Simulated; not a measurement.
# Photoemission of amorphous Ta2O5, part 7 of 7

How wide do site differences make the core lines of amorphous Ta2O5? Spin–orbit coupling is left out of the bands throughout.

DFT, PBEsol, plane-wave PAW, scalar-relativistic; PAW set soft_1.

So far, gap on the k-mesh (eV): step 3 (dynamics at 3500 K) 1.04; step 7 (valence states) 3.22.

## 9. Z+1 stand-in on atom 2

A self-consistent run from these starting moments shows which magnetic state they lead to.

System of this step: Ta7WO20. The cell holds 28 atoms: 7 Ta, 1 W and 20 O. Its edges and angles: a = 7.415 Å, b = 7.415 Å, c = 7.415 Å, α = 90.0°, β = 90.0°, γ = 90.0°.

The same swap on atom 2.

The input, input.yaml:

```yaml
crystal:
  lattice:
    - [7.4148190106, 0.0, 0.0]
    - [0.0, 7.4148190106, 0.0]
    - [0.0, 0.0, 7.4148190106]
  atoms:
    - { symbol: Ta, position: [0.8284474964, 1.0032310135, 0.2812186214], spin: 0.6 }
    - { symbol: W, position: [0.2948034614, -0.0119195964, 0.3904814751], spin: -0.6 }
    - { symbol: Ta, position: [0.4468349621, 1.2011969701, 0.7857815774], spin: 0.6 }
    - { symbol: Ta, position: [0.8217543902, 0.2764670109, -0.0379415823], spin: -0.6 }
    - { symbol: Ta, position: [0.2996636767, 0.5714896785, 0.6503351781], spin: 0.6 }
    - { symbol: Ta, position: [1.3676011218, 0.7524761213, -0.0076963835], spin: -0.6 }
    - { symbol: Ta, position: [0.5228571789, 0.3606167144, 0.2939773893], spin: 0.6 }
    - { symbol: Ta, position: [0.9138182313, 0.5270838266, 0.3063492534], spin: -0.6 }
    - { symbol: O, position: [0.580028639, 1.0362882019, 0.3546864958] }
    - { symbol: O, position: [0.717646237, 0.2365981194, -0.2644062089] }
    - { symbol: O, position: [0.9042192049, 0.0493924376, 0.0345421678] }
    - { symbol: O, position: [0.8011442846, 1.2804229155, 0.2577980123] }
    - { symbol: O, position: [0.0238936026, 1.0186333225, 0.4330627692] }
    - { symbol: O, position: [0.4401048755, 0.5636633868, 0.1774620385] }
    - { symbol: O, position: [0.3712706351, 0.7502410561, 0.4937802565] }
    - { symbol: O, position: [0.1758156722, 0.7176292259, 0.8332729848] }
    - { symbol: O, position: [1.0854391129, 0.5205504875, 0.4881823021] }
    - { symbol: O, position: [0.6980094518, 0.5229887204, 0.428575805] }
    - { symbol: O, position: [0.2570123057, 0.3514868232, -0.162345909] }
    - { symbol: O, position: [0.3026763125, 0.2202050461, 0.2741176715] }
    - { symbol: O, position: [0.3084689055, 1.0501968112, 0.6394979534] }
    - { symbol: O, position: [0.9560257905, 0.4774132501, 0.0445424493] }
    - { symbol: O, position: [0.2209882333, 0.8420349208, 0.1921030528] }
    - { symbol: O, position: [0.4676993291, 0.9779578333, -0.0608804391] }
    - { symbol: O, position: [0.5024192799, 0.6157517399, 0.8189658291] }
    - { symbol: O, position: [0.5743384845, 0.287150654, 0.0295676153] }
    - { symbol: O, position: [0.8383945749, 0.7594990425, 0.2318554561] }
    - { symbol: O, position: [0.4394702425, 0.3645344823, 0.5534915459] }
magnetization:
  spin_polarized: true
kpoints:
  mp_grid: { grid: [2, 2, 2] }
scf:
  occupations: { method: fermi_dirac, width: 0.03 }
  n_extra_bands: 24
hamiltonian:
  xc: pbesol
  pseudopotentials: { kind: paw, paw: { folder: soft_1 }, xc_functional: pbe }
output:
  forces: true
  stress: true
```

Started as:

```bash
$ dft run input.yaml --threads 8 --pin off --max-ram 23552MiB --backend cpu --events-out ev --progress --plain --runs-dir out
```

Numbers of over 12 decimals in the logs are rounded to 6 here.

Log:

```text
[...]
Crystal: 28 atoms, lattice volume = 407.663 Å³
Basis set: ecut = 420 eV, 8025 PW (Γ), exchange–correlation on 100×100×100 points (8 copies of the dense FFT grid, shifted against one another)
Bands: 137, of which v1, the nominal top of the filled ones, is band 113 counted from 1 (112 counted from 0)
Symmetry: 1 space group operations
[...]
atom  26  O     -0.10187640    -0.00628543     0.02326182
  atom  27  O      0.05750279    -0.11866191    -0.02017012
  atom  28  O     -0.04026348    -0.06872970    -0.03299504
  max |Σ_I F_I| component: 5.49e-5 eV/Å
--- Stress (GPa, compression-positive) ---
       -2.330549       0.533431      -1.451509
        0.533430       3.407859       2.673259
       -1.451509       2.673259       1.217188
  P = ⅓ Tr σ = 0.7648 GPa (7.648 kbar)
[key lines of the parts left out:]
SCF converged after 22 iterations
Magnetization: -1.0000 μB (112.0000 up, 113.0000 down)
Free energy (F): -90146.328689 eV
Fermi energy:    8.842054 eV
```

It took 25 s on 8 threads of Arm Neoverse V1, shared host; peak memory 2.3 GiB.

This step gave:

```yaml
free_energy: -90146.3287 eV
energy_at_zero_smearing: -90146.3222 eV
smearing_term_ts: 0.01307 eV
fermi_energy: 8.842 eV
gap_by_band_count: 0.06456 eV
magnetization: -1.0000 μB
absolute_magnetization: 1.083 μB
pressure: 0.7648 GPa
```

The cell carries a net spin moment of 1.00 μB and an absolute one of 1.08 μB.

## 10. Z+1 stand-in on atom 3

A self-consistent run from these starting moments shows which magnetic state they lead to.

System of this step: Ta7WO20. The cell holds 28 atoms: 7 Ta, 1 W and 20 O. Its edges and angles: a = 7.415 Å, b = 7.415 Å, c = 7.415 Å, α = 90.0°, β = 90.0°, γ = 90.0°.

The same swap on atom 3.

input.yaml, as its differences from that of step 9:

```diff
@@ -7,4 +7,4 @@
     - { symbol: Ta, position: [0.8284474964, 1.0032310135, 0.2812186214], spin: 0.6 }
-    - { symbol: W, position: [0.2948034614, -0.0119195964, 0.3904814751], spin: -0.6 }
-    - { symbol: Ta, position: [0.4468349621, 1.2011969701, 0.7857815774], spin: 0.6 }
+    - { symbol: Ta, position: [0.2948034614, -0.0119195964, 0.3904814751], spin: -0.6 }
+    - { symbol: W, position: [0.4468349621, 1.2011969701, 0.7857815774], spin: 0.6 }
     - { symbol: Ta, position: [0.8217543902, 0.2764670109, -0.0379415823], spin: -0.6 }
```

Log:

```text
[...]
Crystal: 28 atoms, lattice volume = 407.663 Å³
Basis set: ecut = 420 eV, 8025 PW (Γ), exchange–correlation on 100×100×100 points (8 copies of the dense FFT grid, shifted against one another)
Bands: 137, of which v1, the nominal top of the filled ones, is band 113 counted from 1 (112 counted from 0)
Symmetry: 1 space group operations
[...]
atom  26  O     -0.16540851     0.01494767    -0.45851420
  atom  27  O      0.00952349     0.01829571    -0.01205839
  atom  28  O     -0.14732486    -0.07277032     0.34761678
  max |Σ_I F_I| component: 7.97e-5 eV/Å
--- Stress (GPa, compression-positive) ---
       -2.502466       0.300273      -1.754857
        0.300273       3.686999       2.597011
       -1.754857       2.597011       1.708831
  P = ⅓ Tr σ = 0.9645 GPa (9.645 kbar)
[key lines of the parts left out:]
SCF converged after 23 iterations
Magnetization: 0.9998 μB (112.9999 up, 112.0001 down)
Free energy (F): -90146.236872 eV
Fermi energy:    8.988834 eV
```

It took 26 s on 8 threads; peak memory 2.3 GiB; 3.3 min of CPU time.

Numbers from this step:

```
free energy             : -90146.2369 eV
energy at zero smearing : -90146.2290 eV
smearing term TS        : 0.01576 eV
Fermi energy            : 8.989 eV
magnetization           : 0.9998 μB
absolute magnetization  : 1.057 μB
pressure                : 0.9645 GPa
```

The cell carries a net spin moment of 1.00 μB and an absolute one of 1.06 μB.

## 11. Z+1 stand-in on atom 9

System of this step: Ta8O19F. The cell holds 28 atoms: 8 Ta, 1 F and 19 O. Cell: a = 7.415 Å, b = 7.415 Å, c = 7.415 Å, α = 90.0°, β = 90.0°, γ = 90.0°.

The same swap on atom 9.

input.yaml, as its differences from that of step 10:

```diff
@@ -8,3 +8,3 @@
     - { symbol: Ta, position: [0.2948034614, -0.0119195964, 0.3904814751], spin: -0.6 }
-    - { symbol: W, position: [0.4468349621, 1.2011969701, 0.7857815774], spin: 0.6 }
+    - { symbol: Ta, position: [0.4468349621, 1.2011969701, 0.7857815774], spin: 0.6 }
     - { symbol: Ta, position: [0.8217543902, 0.2764670109, -0.0379415823], spin: -0.6 }
@@ -14,3 +14,3 @@
     - { symbol: Ta, position: [0.9138182313, 0.5270838266, 0.3063492534], spin: -0.6 }
-    - { symbol: O, position: [0.580028639, 1.0362882019, 0.3546864958] }
+    - { symbol: F, position: [0.580028639, 1.0362882019, 0.3546864958] }
     - { symbol: O, position: [0.717646237, 0.2365981194, -0.2644062089] }
```

Log:

```text
[...]
Crystal: 28 atoms, lattice volume = 407.663 Å³
Basis set: ecut = 420 eV, 8025 PW (Γ), exchange–correlation on 100×100×100 points (8 copies of the dense FFT grid, shifted against one another)
Bands: 137, of which v1, the nominal top of the filled ones, is band 113 counted from 1 (112 counted from 0)
Symmetry: 1 space group operations
[...]
atom  26  O     -0.25733434    -0.14221215     0.14130143
  atom  27  O     -0.14297499     0.16432419     0.17476012
  atom  28  O      0.07538911    -0.29198743    -0.01001938
  max |Σ_I F_I| component: 2.57e-5 eV/Å
--- Stress (GPa, compression-positive) ---
        1.982189       0.245196      -2.438191
        0.245196       5.557367       2.594134
       -2.438191       2.594134       2.562490
  P = ⅓ Tr σ = 3.3673 GPa (33.673 kbar)
[key lines of the parts left out:]
SCF converged after 24 iterations
Magnetization: 0.8491 μB (112.9245 up, 112.0755 down)
Free energy (F): -89937.295817 eV
Fermi energy:    9.452365 eV
```

The job ended after 26 s (8 threads; peak memory 2.3 GiB).

This step gave:

- free energy: -89937.2958 eV
- energy at zero smearing: -89937.2858 eV
- smearing term TS: 0.02002 eV
- Fermi energy: 9.452 eV
- magnetization: 0.8491 μB
- absolute magnetization: 0.9242 μB
- pressure: 3.367 GPa

The cell carries a net spin moment of 0.85 μB and an absolute one of 0.92 μB.

## 12. Z+1 stand-in on atom 10

System of this step: Ta8O19F. The cell holds 28 atoms: 8 Ta, 19 O and 1 F. Its edges and angles: a = 7.415 Å, b = 7.415 Å, c = 7.415 Å, α = 90.0°, β = 90.0°, γ = 90.0°.

The same swap on atom 10.

input.yaml, as its differences from that of step 11:

```diff
@@ -14,4 +14,4 @@
     - { symbol: Ta, position: [0.9138182313, 0.5270838266, 0.3063492534], spin: -0.6 }
-    - { symbol: F, position: [0.580028639, 1.0362882019, 0.3546864958] }
-    - { symbol: O, position: [0.717646237, 0.2365981194, -0.2644062089] }
+    - { symbol: O, position: [0.580028639, 1.0362882019, 0.3546864958] }
+    - { symbol: F, position: [0.717646237, 0.2365981194, -0.2644062089] }
     - { symbol: O, position: [0.9042192049, 0.0493924376, 0.0345421678] }
```

Log:

```text
[...]
Crystal: 28 atoms, lattice volume = 407.663 Å³
Basis set: ecut = 420 eV, 8025 PW (Γ), exchange–correlation on 100×100×100 points (8 copies of the dense FFT grid, shifted against one another)
Bands: 137, of which v1, the nominal top of the filled ones, is band 113 counted from 1 (112 counted from 0)
Symmetry: 1 space group operations
[...]
atom  26  O     -0.10930031    -0.15801197    -0.98041318
  atom  27  O     -0.02350711     0.11195979     0.00254831
  atom  28  O      0.41090375    -0.36248522     0.43216668
  max |Σ_I F_I| component: 1.13e-4 eV/Å
--- Stress (GPa, compression-positive) ---
        0.837040       1.120740      -0.589220
        1.120740       3.893181       3.099821
       -0.589220       3.099821       4.915379
  P = ⅓ Tr σ = 3.2152 GPa (32.152 kbar)
[key lines of the parts left out:]
SCF converged after 26 iterations
Magnetization: 0.9795 μB (112.9897 up, 112.0103 down)
Free energy (F): -89937.497084 eV
Fermi energy:    9.416714 eV
```

Run time: 28 s. Hardware: 8 threads; peak memory 2.3 GiB; 3.5 min of CPU time.

Numbers from this step:

* free energy: -89937.4971 eV
* energy at zero smearing: -89937.4854 eV
* smearing term TS: 0.02337 eV
* Fermi energy: 9.417 eV
* magnetization: 0.9795 μB
* absolute magnetization: 1.062 μB
* pressure: 3.215 GPa

The cell carries a net spin moment of 0.98 μB and an absolute one of 1.06 μB.

## 13. Z+1 stand-in on atom 11

System of this step: Ta8O19F. The cell holds 28 atoms: 8 Ta, 19 O and 1 F. Its edges and angles: a = 7.415 Å, b = 7.415 Å, c = 7.415 Å, α = 90.0°, β = 90.0°, γ = 90.0°.

The same swap on atom 11.

input.yaml, as its differences from that of step 12:

```diff
@@ -15,4 +15,4 @@
     - { symbol: O, position: [0.580028639, 1.0362882019, 0.3546864958] }
-    - { symbol: F, position: [0.717646237, 0.2365981194, -0.2644062089] }
-    - { symbol: O, position: [0.9042192049, 0.0493924376, 0.0345421678] }
+    - { symbol: O, position: [0.717646237, 0.2365981194, -0.2644062089] }
+    - { symbol: F, position: [0.9042192049, 0.0493924376, 0.0345421678] }
     - { symbol: O, position: [0.8011442846, 1.2804229155, 0.2577980123] }
```

Log:

```text
[...]
Crystal: 28 atoms, lattice volume = 407.663 Å³
Basis set: ecut = 420 eV, 8025 PW (Γ), exchange–correlation on 100×100×100 points (8 copies of the dense FFT grid, shifted against one another)
Bands: 137, of which v1, the nominal top of the filled ones, is band 113 counted from 1 (112 counted from 0)
Symmetry: 1 space group operations
[...]
atom  26  O     -0.51195405    -0.01774436     0.01252006
  atom  27  O      0.00324542     0.41265296    -0.23717453
  atom  28  O     -0.01422744    -0.03872826     0.10076502
  max |Σ_I F_I| component: 1.81e-5 eV/Å
--- Stress (GPa, compression-positive) ---
       -0.771687      -0.248380      -1.967452
       -0.248380       6.405968       1.762745
       -1.967452       1.762745       4.115479
  P = ⅓ Tr σ = 3.2499 GPa (32.499 kbar)
[key lines of the parts left out:]
SCF converged after 29 iterations
Magnetization: 0.9902 μB (112.9951 up, 112.0049 down)
Free energy (F): -89936.953684 eV
Fermi energy:    9.337075 eV
```

Run time: 32 s. Hardware: 8 threads; peak memory 2.3 GiB.

This step gave:

```yaml
free_energy: -89936.9537 eV
energy_at_zero_smearing: -89936.9456 eV
smearing_term_ts: 0.01616 eV
fermi_energy: 9.337 eV
magnetization: 0.9902 μB
absolute_magnetization: 1.046 μB
pressure: 3.250 GPa
```

The cell carries a net spin moment of 0.99 μB and an absolute one of 1.05 μB.

## 14. Shifts from the Z+1 runs

An atom with a screened core hole acts like the next element, so the difference of two such total energies is the shift between the two sites; positive is more bound. Shifts count from the last listed atom of each element.

```csv
atom,region,replaced by,shell meant,free energy (eV),shift (eV)
Ta1,-,W,4f,-90146.315,-0.08
Ta2,-,W,4f,-90146.329,-0.09
Ta3,-,W,4f,-90146.237,+0.00
O9,-,F,1s,-89937.296,-0.34
O10,-,F,1s,-89937.497,-0.54
O11,-,F,1s,-89936.954,+0.00
```

The stand-in's nearest image is 7.4 Å away. The method gives no absolute levels and the same shift for every shell of an atom.

## 15. Summary of results

```
strongest listed peak within 13 eV of the zero, at 1486.7 eV : 4.7 eV binding, mostly Ta 5d
strongest listed peak within 13 eV of the zero, at 21.2 eV   : 1.0 eV binding, mostly O 2p
Ta 5d centre of the filled part                              : -6.15 eV (2.9 states an atom)
spread of the Ta level over the listed sites                 : 0.09 eV
spread of the O level over the listed sites                  : 0.54 eV
```

In words: Over the listed sites the core levels spread as follows: Ta 0.09 eV and O 0.54 eV. Among the sites run, the most bound O 1s level is that of O11, bonded to 2 Ta; the least bound, 0.54 eV shallower, that of O10, bonded to 2 Ta. At 21.2 eV the valence spectrum has its highest listed peaks within 10.8 eV at 1.0 eV (O 2p), 1.9 eV (O 2p), 3.6 eV (O 2p) and 4.6 eV (O 2p). At 1486.7 eV the valence spectrum has its highest listed peaks within 13 eV at 2.1 eV (Ta 5d) and 4.7 eV (Ta 5d), and the deeper O 2s line at 16.5 eV is higher still. The shell named is the one with most of the intensity, cross sections included, not always the one with most states there. The spectra rest on a 2×2×2 mesh, so closely spaced maxima can be ripples of the mesh. Spin–orbit coupling is left out, which matters for the heavy atoms here. The dynamics last under a picosecond in a cell of a few dozen atoms, so the model holds more coordination defects than a real glass, and only a few sites got holes.

[Logs are printed without paths, hosts, clocks, repeated set-up lines and the standing remarks that a program may print on its own settings, such as how far it seeks lower states.]

[Hosts, paths, dates, database ids (printed as entryN), source tags and the programs' standing remarks are cut or masked in the printed files.]

[Maps of the electrostatic potential energy from the program leave out the sawtooth potential of an applied field or a dipole correction, so their vacuum need not be flat; work functions include it.]
